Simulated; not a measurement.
**Li on Cu(110): change of the work function**

How does Li on the shortbridge site change the work function of Cu(110) as the layer fills?

Main program and level: unnamed code; plane-wave DFT, PBE, built-in PAW.

## Step 1: Set-up

The cell holds 5 atoms: 5 Cu. Cell: a = 3.610 Å, b = 2.553 Å, c = 23.105 Å, α = 90.0°, β = 90.0°, γ = 90.0°. Vacuum lies along c.

As a file:

```cif
data_structure
_symmetry_space_group_name_H-M 'P 1'
_symmetry_Int_Tables_number 1
_cell_length_a 3.6100
_cell_length_b 2.5527
_cell_length_c 23.1053
_cell_angle_alpha 90.000
_cell_angle_beta 90.000
_cell_angle_gamma 90.000
_cell_volume 212.92
loop_
_atom_site_label
_atom_site_type_symbol
_atom_site_fract_x
_atom_site_fract_y
_atom_site_fract_z
_atom_site_occupancy
Cu1 Cu 0.00000 0.00000 0.38952 1
Cu2 Cu 0.50000 0.50000 0.44476 1
Cu3 Cu 0.00000 0.00000 0.50000 1
Cu4 Cu 0.50000 0.50000 0.55524 1
Cu5 Cu 0.00000 0.00000 0.61048 1
```

## Step 2: The clean slab

The bare slab comes first, as the zero from which every change is counted. The two lowest layers are held at bulk places and the upper ones relax. The dipole correction removes the false field that a one-sided slab makes across the periodic vacuum, so each face gets a flat vacuum level of its own.

File input.yaml:

```yaml
crystal:
  lattice:
    - [3.61, 0.0, 0.0]
    - [0.0, 2.5526554801, 0.0]
    - [0.0, 0.0, 23.1053109602]
  atoms:
    - { symbol: Cu, position: [0.0, 0.0, 0.3895208342] }
    - { symbol: Cu, position: [0.5, 0.5, 0.4447604171] }
    - { symbol: Cu, position: [0.0, 0.0, 0.5] }
    - { symbol: Cu, position: [0.5, 0.5, 0.5552395829] }
    - { symbol: Cu, position: [0.0, 0.0, 0.6104791658] }
kpoints:
  mp_grid: { grid: [8, 12, 1] }
hamiltonian:
  xc: pbe
scf:
  occupations: { method: fermi_dirac, width: 0.1 }
  convergence: { dr2_threshold: 1.0e-08 }
efield:
  axis: 3
  dipole_correction: true
  ramp_position: 0.97
  ramp_width: 0.06
relax:
  f_tol: 0.02
  max_steps: 60
  constraints: [{ sites: [0, 1] }]
output:
  write_potential: true
  write_density: true
  volumetric_format: npy
```

Run with:

```console
> dft run input.yaml --threads 4 --pin off --max-ram 12288MiB --backend cpu --events-out ev --progress --plain --runs-dir out
```

Numbers of over 12 decimals in the logs are rounded to 6 here.

The program printed:

```text
Engine: dft, aarch64-unknown-linux-gnu
Pseudopotentials: kind: paw
Pseudopotential: Cu, paw, valence charge 19, recommended cutoff 420 eV (normal), Cu.paw
Functional definition: PBE
  parameter kappa = 0.804
  parameter beta = 0.066725
  exchange = pbe_x(kappa = kappa, mu = beta*pi^2/3)
  correlation = pbe_c(beta = beta)
Crystal: 5 atoms, lattice volume = 212.917 Å³
Basis set: ecut = 420 eV, 4169 PW (Γ), exchange–correlation on 50×36×320 points (8 copies of the dense FFT grid, shifted against one another)
Bands: 57, of which v1, the nominal top of the filled ones, is band 48 counted from 1 (47 counted from 0)
Symmetry: 4 space group operations
k-points: 35 of 96
Non-local potential: Cu, projectors of the file, l = 0: 3, l = 1: 2, l = 2: 3, l = 3: 1
PAW form: soft (Blöchl's): semilocal exchange-correlation on the pseudo side does not see the compensation charge
PAW one-centre angular grid: Cu, 590 points (default); XC on 64 Gauss nodes
Initial density: superposition of atomic densities (neutral atoms: chi_scale 0, normalization atom), corrected by the library's trained network
Initial wavefunctions: pseudopotential atomic-orbital guess
Functional: x = pbe(κ = 0.804, μ = 0.219515), c = pbe(β = 0.066725)
SCF iter   1: F=—  HF=-33124.037434 eV  |F-HF|=—  |Δ(HF+E_count)|=         —  Δρ=1.82e-3  dr2=2.63e-2  ethr=1.77e-3  p=0.000 e·Å  D=5.34e-14 V/Å  ΔV_dip=-0.00 eV  dr2_dipole=5.91e-9  V_vac-E_F(+/−)=4.25/4.25 eV  ⟨swp⟩=8.6  Hψ=8681  notcnv=0  defer=23
efield: sawtooth ramp at fractional position 0.9700 (set: `efield.ramp_position`, or a place that a band, a saddle search or an elastic batch's reference lends), width 0.0600; the density the first Hamiltonian is built on has a dipole p = 0.000 e·Å; the dipole correction subtracts the counter field D = 5.34e-14 V/Å, which shifts the + side's vacuum level by -0.00 eV against the − side's; the planar-averaged density in the ramp window peaks in size at 5.8e-6 e/Å³
preconditioner: auto → LDOS  [metal: Δε(μ)=0.017 eV  Ē_g=7.516 eV  σ=0.100 eV  W_gap=0.04  n_scr=38 (ndim 8)  ℏωp=18.9 eV  f_vac=0.661  D(μ)=2.06/eV (n_scr^D=8)  β→1.0]
SCF iter   2: F=—  HF=-33124.049891 eV  |F-HF|=—  |Δ(HF+E_count)|=   1.25e-2  Δρ=4.44e-3  dr2=2.76e-2  ethr=2.77e-5  p=0.000 e·Å  D=2.59e-5 V/Å  ΔV_dip=-0.00 eV  dr2_dipole=2.93e-8  V_vac-E_F(+/−)=4.33/4.34 eV  ⟨swp⟩=2.6  Hψ=4282  notcnv=0  defer=66
SCF iter   3: F=—  HF=-33124.047902 eV  |F-HF|=—  |Δ(HF+E_count)|=   1.99e-3  Δρ=3.60e-3  dr2=1.50e-2  ethr=2.77e-5  p=-0.000 e·Å  D=-9.72e-6 V/Å  ΔV_dip=0.00 eV  dr2_dipole=2.58e-9  V_vac-E_F(+/−)=4.33/4.33 eV  ⟨swp⟩=2.0  Hψ=3841  notcnv=0  defer=66
SCF iter   4: F=—  HF=-33124.044301 eV  |F-HF|=—  |Δ(HF+E_count)|=   3.60e-3  Δρ=4.61e-4  dr2=2.81e-4  ethr=1.58e-5  p=-0.000 e·Å  D=-3.52e-6 V/Å  ΔV_dip=0.00 eV  dr2_dipole=5.91e-10  V_vac-E_F(+/−)=4.30/4.30 eV  ⟨swp⟩=2.0  Hψ=2892  notcnv=0  defer=66
SCF iter   5: F=—  HF=-33124.044289 eV  |F-HF|=—  |Δ(HF+E_count)|=   1.29e-5  Δρ=3.59e-4  dr2=1.81e-4  ethr=2.96e-7  p=-0.000 e·Å  D=-1.40e-7 V/Å  ΔV_dip=0.00 eV  dr2_dipole=5.71e-10  V_vac-E_F(+/−)=4.30/4.30 eV  ⟨swp⟩=2.9  Hψ=4118  notcnv=0  defer=62
SCF iter   6: F=—  HF=-33124.044269 eV  |F-HF|=—  |Δ(HF+E_count)|=   1.97e-5  Δρ=1.08e-4  dr2=1.67e-5  ethr=1.91e-7  p=0.000 e·Å  D=2.63e-8 V/Å  ΔV_dip=-0.00 eV  dr2_dipole=1.92e-10  V_vac-E_F(+/−)=4.30/4.30 eV  ⟨swp⟩=2.0  Hψ=2619  notcnv=0  defer=62
SCF iter   7: F=—  HF=-33124.044270 eV  |F-HF|=—  |Δ(HF+E_count)|=   9.84e-7  Δρ=6.33e-5  dr2=5.88e-6  ethr=1.76e-8  p=0.000 e·Å  D=2.54e-7 V/Å  ΔV_dip=-0.00 eV  dr2_dipole=8.34e-11  V_vac-E_F(+/−)=4.30/4.30 eV  ⟨swp⟩=2.0  Hψ=2852  notcnv=0  defer=62
SCF iter   8: F=—  HF=-33124.044208 eV  |F-HF|=—  |Δ(HF+E_count)|=   6.13e-5  Δρ=2.08e-5  dr2=6.14e-7  ethr=6.19e-9  p=-0.000 e·Å  D=-7.44e-8 V/Å  ΔV_dip=0.00 eV  dr2_dipole=4.70e-11  V_vac-E_F(+/−)=4.30/4.30 eV  ⟨swp⟩=2.0  Hψ=2698  notcnv=0  defer=61
SCF iter   9: F=—  HF=-33124.044209 eV  |F-HF|=—  |Δ(HF+E_count)|=   8.03e-7  Δρ=6.78e-6  dr2=6.55e-8  ethr=6.47e-10  p=0.000 e·Å  D=2.56e-7 V/Å  ΔV_dip=-0.00 eV  dr2_dipole=3.86e-13  V_vac-E_F(+/−)=4.30/4.30 eV  ⟨swp⟩=2.0  Hψ=2905  notcnv=0  defer=60
SCF iter  10: F=-33124.044209 eV  HF=-33124.044209 eV  |F-HF|=2.41e-8  |Δ(HF+E_count)|=   2.21e-7  Δρ=1.92e-6  dr2=5.90e-9  ethr=1.05e-11  p=-0.000 e·Å  D=-2.01e-7 V/Å  ΔV_dip=0.00 eV  dr2_dipole=4.73e-14  V_vac-E_F(+/−)=4.30/4.30 eV  ⟨swp⟩=7.6  Hψ=13797  notcnv=0
SCF 1 converged in 10 iterations: F = -33124.044209 eV  dr2 = 5.90e-9
  greatest PAW one-centre occupation: 1.000 electrons in one spin orbital (limit 2), on the Cu atom at site 0 (counted from 0), in its partial waves of l = 0
relax step   1: F+E_penalty+E_count = -33124.04420945 eV  Δ(F+E_penalty+E_count) = +0.000e0 eV  max|allowed force component| = 4.112e-1 eV/Å  Δτ_max = 0.0000 Å  (10 SCF iters, accepted)
Initial density: handed on by an earlier stage of this run
Initial wavefunctions: those handed on with the density
iter 1 solved again at ethr=2.52e-6 eV; its pass at ethr=3.10e-3 eV (dr2=2.39e-3 eV) is discarded
SCF iter   1: F=—  HF=-33124.056752 eV  |F-HF|=—  |Δ(HF+E_count)|=         —  Δρ=1.52e-3  dr2=2.38e-3  ethr=2.52e-6  p=-0.000 e·Å  D=-7.08e-7 V/Å  ΔV_dip=0.00 eV  dr2_dipole=1.28e-5  V_vac-E_F(+/−)=4.30/4.30 eV  ⟨swp⟩=2.6  Hψ=6273  notcnv=0  defer=68
efield: sawtooth ramp at fractional position 0.9700 (set: `efield.ramp_position`, or a place that a band, a saddle search or an elastic batch's reference lends), width 0.0600; the density the first Hamiltonian is built on has a dipole p = -0.000 e·Å; the dipole correction subtracts the counter field D = -7.08e-7 V/Å, which shifts the + side's vacuum level by +0.00 eV against the − side's; the planar-averaged density in the ramp window peaks in size at 8.1e-6 e/Å³
preconditioner: auto → LDOS  [metal: Δε(μ)=0.044 eV  Ē_g=7.594 eV  σ=0.100 eV  W_gap=0.11  n_scr=38 (ndim 8)  ℏωp=18.9 eV  f_vac=0.661  D(μ)=2.01/eV (n_scr^D=8)  β→1.0]
SCF iter   2: F=—  HF=-33124.057103 eV  |F-HF|=—  |Δ(HF+E_count)|=   3.51e-4  Δρ=2.07e-3  dr2=5.53e-3  ethr=2.50e-6  p=-0.003 e·Å  D=-2.37e-3 V/Å  ΔV_dip=0.05 eV  dr2_dipole=7.98e-5  V_vac-E_F(+/−)=4.35/4.30 eV  ⟨swp⟩=2.1  Hψ=3639  notcnv=0  defer=68  recentre
SCF iter   3: F=—  HF=-33124.056214 eV  |F-HF|=—  |Δ(HF+E_count)|=   8.89e-4  Δρ=1.02e-3  dr2=1.26e-3  ethr=2.50e-6  p=-0.000 e·Å  D=-2.14e-4 V/Å  ΔV_dip=0.00 eV  dr2_dipole=1.25e-6  V_vac-E_F(+/−)=4.30/4.30 eV  ⟨swp⟩=2.0  Hψ=3609  notcnv=0  defer=68
[...]
SCF iter   9: F=—  HF=-33124.055881 eV  |F-HF|=—  |Δ(HF+E_count)|=   4.83e-8  Δρ=3.06e-6  dr2=2.20e-8  ethr=8.12e-11  p=-0.001 e·Å  D=-5.33e-4 V/Å  ΔV_dip=0.01 eV  dr2_dipole=2.36e-9  V_vac-E_F(+/−)=4.31/4.30 eV  ⟨swp⟩=2.0  Hψ=2867  notcnv=0  defer=68
SCF iter  10: F=-33124.055881 eV  HF=-33124.055881 eV  |F-HF|=5.48e-9  |Δ(HF+E_count)|=   2.07e-9  Δρ=1.29e-6  dr2=5.27e-9  ethr=1.05e-11  p=-0.001 e·Å  D=-5.33e-4 V/Å  ΔV_dip=0.01 eV  dr2_dipole=9.30e-10  V_vac-E_F(+/−)=4.31/4.30 eV  ⟨swp⟩=8.7  Hψ=12278  notcnv=0
SCF 2 converged in 10 iterations: F = -33124.055881 eV  dr2 = 5.27e-9
relax step   2: F+E_penalty+E_count = -33124.05588087 eV  Δ(F+E_penalty+E_count) = -1.167e-2 eV  max|allowed force component| = 2.805e-1 eV/Å  Δτ_max = 0.0209 Å  (10 SCF iters, accepted)
SCF iter   1: F=—  HF=-33124.068633 eV  |F-HF|=—  |Δ(HF+E_count)|=         —  Δρ=2.95e-3  dr2=8.60e-3  ethr=9.41e-5  p=-0.001 e·Å  D=-5.33e-4 V/Å  ΔV_dip=0.01 eV  dr2_dipole=4.11e-5  V_vac-E_F(+/−)=4.31/4.30 eV  ⟨swp⟩=4.8  Hψ=4732  notcnv=0  defer=67
efield: sawtooth ramp at fractional position 0.9700 (set: `efield.ramp_position`, or a place that a band, a saddle search or an elastic batch's reference lends), width 0.0600; the density the first Hamiltonian is built on has a dipole p = -0.001 e·Å; the dipole correction subtracts the counter field D = -5.33e-4 V/Å, which shifts the + side's vacuum level by +0.01 eV against the − side's; the planar-averaged density in the ramp window peaks in size at 8.9e-6 e/Å³
preconditioner: auto → LDOS  [metal: Δε(μ)=0.051 eV  Ē_g=7.608 eV  σ=0.100 eV  W_gap=0.13  n_scr=38 (ndim 8)  ℏωp=18.9 eV  f_vac=0.663  D(μ)=1.97/eV (n_scr^D=8)  β→1.0]
SCF iter   2: F=—  HF=-33124.069013 eV  |F-HF|=—  |Δ(HF+E_count)|=   3.80e-4  Δρ=3.65e-3  dr2=1.76e-2  ethr=9.05e-6  p=-0.006 e·Å  D=-5.35e-3 V/Å  ΔV_dip=0.12 eV  dr2_dipole=1.39e-4  V_vac-E_F(+/−)=4.42/4.30 eV  ⟨swp⟩=2.4  Hψ=4218  notcnv=0  defer=69
SCF iter   3: F=—  HF=-33124.067462 eV  |F-HF|=—  |Δ(HF+E_count)|=   1.55e-3  Δρ=2.87e-3  dr2=1.03e-2  ethr=9.05e-6  p=-0.001 e·Å  D=-7.34e-4 V/Å  ΔV_dip=0.02 eV  dr2_dipole=4.26e-6  V_vac-E_F(+/−)=4.32/4.30 eV  ⟨swp⟩=2.2  Hψ=3708  notcnv=0  defer=69
SCF iter   4: F=—  HF=-33124.065518 eV  |F-HF|=—  |Δ(HF+E_count)|=   1.94e-3  Δρ=9.84e-4  dr2=1.27e-3  ethr=9.05e-6  p=-0.001 e·Å  D=-9.99e-4 V/Å  ΔV_dip=0.02 eV  dr2_dipole=1.43e-5  V_vac-E_F(+/−)=4.32/4.30 eV  ⟨swp⟩=2.0  Hψ=2678  notcnv=0  defer=69
SCF iter   5: F=—  HF=-33124.065252 eV  |F-HF|=—  |Δ(HF+E_count)|=   2.66e-4  Δρ=3.00e-4  dr2=1.10e-4  ethr=1.34e-6  p=-0.002 e·Å  D=-1.72e-3 V/Å  ΔV_dip=0.04 eV  dr2_dipole=1.33e-6  V_vac-E_F(+/−)=4.34/4.30 eV  ⟨swp⟩=2.0  Hψ=2828  notcnv=0  defer=69
SCF iter   6: F=—  HF=-33124.065235 eV  |F-HF|=—  |Δ(HF+E_count)|=   1.67e-5  Δρ=2.84e-5  dr2=2.45e-6  ethr=1.16e-7  p=-0.002 e·Å  D=-1.91e-3 V/Å  ΔV_dip=0.04 eV  dr2_dipole=5.27e-7  V_vac-E_F(+/−)=4.34/4.30 eV  ⟨swp⟩=2.0  Hψ=3116  notcnv=0  defer=69
SCF iter   7: F=—  HF=-33124.065176 eV  |F-HF|=—  |Δ(HF+E_count)|=   5.93e-5  Δρ=4.93e-5  dr2=4.13e-6  ethr=2.58e-9  p=-0.002 e·Å  D=-1.96e-3 V/Å  ΔV_dip=0.05 eV  dr2_dipole=3.05e-7  V_vac-E_F(+/−)=4.35/4.30 eV  ⟨swp⟩=3.1  Hψ=4057  notcnv=0  defer=68
SCF iter   8: F=—  HF=-33124.065176 eV  |F-HF|=—  |Δ(HF+E_count)|=   6.90e-8  Δρ=2.53e-5  dr2=1.28e-6  ethr=2.58e-9  p=-0.002 e·Å  D=-1.97e-3 V/Å  ΔV_dip=0.05 eV  dr2_dipole=1.10e-7  V_vac-E_F(+/−)=4.35/4.30 eV  ⟨swp⟩=2.0  Hψ=2816  notcnv=0  defer=68
SCF iter   9: F=—  HF=-33124.065176 eV  |F-HF|=—  |Δ(HF+E_count)|=   9.01e-8  Δρ=9.27e-6  dr2=2.02e-7  ethr=1.35e-9  p=-0.002 e·Å  D=-1.98e-3 V/Å  ΔV_dip=0.05 eV  dr2_dipole=1.57e-8  V_vac-E_F(+/−)=4.35/4.30 eV  ⟨swp⟩=2.1  Hψ=2466  notcnv=0  defer=68
SCF iter  10: F=—  HF=-33124.065176 eV  |F-HF|=—  |Δ(HF+E_count)|=   2.73e-8  Δρ=3.05e-6  dr2=2.70e-8  ethr=2.12e-10  p=-0.002 e·Å  D=-1.97e-3 V/Å  ΔV_dip=0.05 eV  dr2_dipole=3.25e-9  V_vac-E_F(+/−)=4.35/4.30 eV  ⟨swp⟩=2.0  Hψ=2753  notcnv=0  defer=68
SCF iter  11: F=-33124.065176 eV  HF=-33124.065176 eV  |F-HF|=4.52e-8  |Δ(HF+E_count)|=   9.03e-8  Δρ=1.20e-6  dr2=3.78e-9  ethr=1.05e-11  p=-0.002 e·Å  D=-1.97e-3 V/Å  ΔV_dip=0.05 eV  dr2_dipole=2.91e-10  V_vac-E_F(+/−)=4.35/4.30 eV  ⟨swp⟩=9.0  Hψ=13186  notcnv=0
SCF 3 converged in 11 iterations: F = -33124.065176 eV  dr2 = 3.78e-9
relax step   3: F+E_penalty+E_count = -33124.06517577 eV  Δ(F+E_penalty+E_count) = -9.295e-3 eV  max|allowed force component| = 5.219e-3 eV/Å  Δτ_max = 0.0400 Å  (11 SCF iters, accepted)
NSCF: frozen V_eff on 35 k-points
the search or the solves at the SCF's close seem to have found levels that the self-consistency loop had missed (the run counts 3). By its estimate they hold under 1e-12 electrons; where the run keeps them, the occupations were computed again with them
WARN: The output density's exchange-correlation potential varies sharply where the density is thin. Do not read a vacuum level from v_tot or v_xc, or from such a field of the output density. On a cell that repeats whose density bears no net charge and no dipole along the vacuum's axis use v_es (v_loc + v_h of the components); under efield.dipole_correction with no amplitude use v_es + v_field, which holds any externa [...]
SCF converged after 11 iterations
Free energy (F): -33124.065176 eV
Harris-Foulkes:  -33124.065176 eV  (|F-HF|=4.52e-8)
Internal energy: -33124.002237 eV  (E = F + TS)
E sigma→0 (E₀):  -33124.033706 eV
Entropy (-TS):   -0.062939 eV (-12.588 meV/atom)
Fermi energy:    1.564038 eV
Dipole field:    D = -0.001993 V/Å  (p = -0.002346 e·Å, saw-weighted, corrected)
Work function:   Φ+ = 4.3459 eV   Φ− = 4.2998 eV
Levels:          The Fermi level and band energies are counted from a zero that moves with the ramp; work functions are not
--- Per-component energies (eV) ---
  E_band       = -3219.265394
  E_kinetic    = 1497.694829
  E_local      = -201451.182222  (includes V_loc(G=0)·N_el)
  E_nonlocal   = 1959.851697
  E_hartree    = 98811.997756
  E_xc         = -443.263429
  E_vxc        = -571.589956  (∫ρ·V_xc dr)
  E_paw        = -8324.516314  (= ΣΔE_a)
  E_vpaw       = -2278.033758  (= ΣTr[D̂ρ^β])
  E_aug_tail   = 0.001382  (compensation charges beyond the density's cutoff)
  E_efield     = 0.000002  (sawtooth field / dipole correction)
  E_vefield    = -0.000040  (∫n·V_field dr)
  E_ewald      = 74825.414063
  E_smearing   = -0.062939  (= −TS)
  E_closure    = 0.000000  (closes the sum)
  Σ components = -33124.065176   (vs F -33124.065176, Δ=0.00e0)
--- Forces (eV/Å), atoms counted from 1 ---
  atom   1  Cu     0.00000000     0.00000000     0.33797123
  atom   2  Cu     0.00000000     0.00000000    -0.34048931
  atom   3  Cu     0.00000000     0.00000000    -0.00521914
  atom   4  Cu     0.00000000     0.00000000     0.00317911
  atom   5  Cu     0.00000000     0.00000000     0.00457216
  max |Σ_I F_I| component: 1.40e-5 eV/Å
--- Band table (eV; the first three rows and the last of 35) ---
  k-point 0: bands = [... 44 lower, 0.0178, 0.0972, 0.1930, 0.3336, 2.0637, 4.2560, 4.5680, 5.7951, ... 5 higher]
  k-point 1: bands = [... 44 lower, -0.0133, 0.0869, 0.1463, 0.4130, 2.2303, 4.5856, 4.7283, 5.9535, ... 5 higher]
  k-point 2: bands = [... 44 lower, -0.0566, -0.0196, 0.1762, 0.6274, 2.7033, 5.1940, 5.4589, 6.4246, ... 5 higher]
  k-point 34: bands = [... 44 lower, 0.2328, 1.7728, 1.9942, 4.1660, 4.6101, 5.5823, 5.7070, 6.3197, ... 5 higher]
--- Relaxed structure (3 steps of the walk, 3 accepted, 0 SCFs on fresh bases) ---
  F+E_penalty+E_count = -33124.06517577 eV   max|allowed force component| = 5.219e-3 eV/Å
  atoms:
    - { symbol: Cu, position: [0.0, 0.0, 0.3895208342] }
    - { symbol: Cu, position: [0.5, 0.5, 0.4447604171] }
    - { symbol: Cu, position: [0.0, 0.0, 0.499852] }
    - { symbol: Cu, position: [0.5, 0.5, 0.557720] }
    - { symbol: Cu, position: [0.0, 0.0, 0.608096] }
```

Run time: 39 s. Hardware: 4 threads of Arm Neoverse V1, shared host; peak memory 0.7 GiB; 2.6 min of CPU time.

Relaxation path:

| step | energy less that of the first step (eV) | largest force component (eV/Å) |
| --- | --- | --- |
| 1 | 0.0000 | 0.4112 |
| 2 | -0.0117 | 0.2805 |
| 3 | -0.0210 | 0.0052 |

The run keeps the 4 symmetry operations that it works with, so distortions that break them were not tested.

The atoms that moved most (Å):

| atom | dx | dy | dz | length |
| --- | --- | --- | --- | --- |
| Cu4 | 0.000 | 0.000 | 0.057 | 0.057 |
| Cu5 | 0.000 | 0.000 | -0.055 | 0.055 |

Final coordinates:

```cif
data_structure
_symmetry_space_group_name_H-M 'P 1'
_symmetry_Int_Tables_number 1
_cell_length_a 3.6100
_cell_length_b 2.5527
_cell_length_c 23.1053
_cell_angle_alpha 90.000
_cell_angle_beta 90.000
_cell_angle_gamma 90.000
_cell_volume 212.92
loop_
_atom_site_label
_atom_site_type_symbol
_atom_site_fract_x
_atom_site_fract_y
_atom_site_fract_z
_atom_site_occupancy
Cu1 Cu 0.00000 0.00000 0.38952 1
Cu2 Cu 0.50000 0.50000 0.44476 1
Cu3 Cu 0.00000 0.00000 0.49985 1
Cu4 Cu 0.50000 0.50000 0.55772 1
Cu5 Cu 0.00000 0.00000 0.60810 1
```

Numbers from this step:

```
energy at zero smearing        : -33124.0337 eV
work function, upper face      : 4.346 eV
work function, lower face      : 4.300 eV
dipole along the normal        : -0.002346 e·Å
step between the vacuum levels : 0.04607 eV
```

Running mean over 1.276 Å of the planar mean; the ramp of the sawtooth is left out. The electron's electrostatic potential energy less the Fermi level by z:

| z (Å) | electron's electrostatic potential energy less the Fermi level (eV) |
| --- | --- |
| 3.5 | 4.30 |
| 4.0 | 4.30 |
| 4.5 | 4.30 |
| 5.0 | 4.30 |
| 5.5 | 4.29 |
| 6.0 | 4.28 |
| 6.5 | 4.23 |
| 7.0 | 4.06 |
| 7.5 | 3.46 |
| 8.0 | 0.903 |
| 8.5 | -3.86 |
| 9.0 | -7.51 |
| 9.5 | -8.51 |
| 10.0 | -8.72 |
| 10.5 | -8.84 |
| 11.0 | -8.87 |
| 11.5 | -8.69 |
| 12.0 | -8.33 |
| 12.5 | -8.45 |
| 13.0 | -9.33 |
| 13.5 | -9.64 |
| 14.0 | -8.38 |
| 14.5 | -4.43 |
| 15.0 | 0.514 |
| 15.5 | 3.37 |
| 16.0 | 4.08 |
| 16.5 | 4.27 |
| 17.0 | 4.32 |
| 17.5 | 4.34 |
| 18.0 | 4.34 |
| 18.5 | 4.35 |
| 19.0 | 4.35 |
| 19.5 | 4.35 |
| 20.0 | 4.35 |

The relaxation took 3 steps and lowered the energy by 0.021 eV; the largest force on the free atoms ends at 0.0052 eV/Å.

The work function of the upper face is 4.35 eV.

[end of part 1 of 5]

[Logs are printed without paths, hosts, clocks, repeated set-up lines and the standing remarks that a program may print on its own settings, such as how far it seeks lower states.]

[Hosts, paths, dates, database ids (printed as entryN), source tags and the programs' standing remarks are cut or masked in the printed files.]

[Maps of the electrostatic potential energy from the program leave out the sawtooth potential of an applied field or a dipole correction, so their vacuum need not be flat; planar profiles and work functions include it.]
